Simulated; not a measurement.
Records of electronic-structure calculations.

```
! title: Simulated STM of Pd(111)-(√3×√3)R30°-P, fcc site
! method: plane-wave DFT, PBE-D3(BJ), built-in PAW; Tersoff-Hamann images (and 3 further levels or steps)
! program: unnamed code
! settings of one run: cutoff 420 eV, 18×18×1 k-mesh, Fermi-Dirac occupations, smearing width 0.05 eV, surface Pd(111)-(√3×√3)R30°-P, fcc site, biases (-0.3, -1, -2, 0.3, 1, 2) V, heights (3.5) Å, PAW set soft 2
! cost: 6 runs, 9.9 min in all on 4 threads of Intel Xeon Platinum 8259CL at 2.50GHz (Skylake/Cascade Lake), shared host (the runs of this entry)
! notes: The program’s warnings: xc potential rough in thin density. The in-plane cell was held at the value typed in, not relaxed. Spin-orbit coupling is left out, which matters for the bands of elements this heavy.
! work function: 5.01 eV
! filled states, sample bias -0.3 V, setpoint the mean density at 3.5 Å: corrugation 0.72 Å, highest over P
! filled states, sample bias -1 V, setpoint the mean density at 3.5 Å: corrugation 0.75 Å, highest over P
! filled states, sample bias -2 V, setpoint the mean density at 3.5 Å: corrugation 0.74 Å, highest over P
! empty states, sample bias +0.3 V, setpoint the mean density at 3.5 Å: corrugation 0.44 Å, highest over P
! empty states, sample bias +1 V, setpoint the mean density at 3.5 Å: corrugation 0.52 Å, highest over P
! empty states, sample bias +2 V, setpoint the mean density at 3.5 Å: corrugation 0.56 Å, highest over P
CELL_PARAMETERS angstrom
4.76426 0.00000 0.00000
2.38213 4.12597 0.00000
0.00000 0.00000 25.67975
ATOMIC_POSITIONS crystal
Pd 0.00000 0.00000 0.33100
Pd 0.33333 0.33333 0.33100
Pd 0.66667 0.66667 0.33100
Pd 0.00000 0.66667 0.41846
Pd 0.33333 0.00000 0.41846
Pd 0.66667 0.33333 0.41846
Pd 0.00017 0.33317 0.50656
Pd 0.33333 0.66683 0.50656
Pd 0.66650 0.00000 0.50656
Pd 0.99461 0.00000 0.59668
Pd 0.33333 0.33872 0.59668
Pd 0.67206 0.66128 0.59668
P 0.33333 0.00000 0.65598
```

[Logs are printed without paths, hosts, clocks, repeated set-up lines and the standing remarks that a program may print on its own settings, such as how far it seeks lower states.]

[Hosts, paths, dates, database ids (printed as entryN), source tags and the programs' standing remarks are cut or masked in the printed files.]
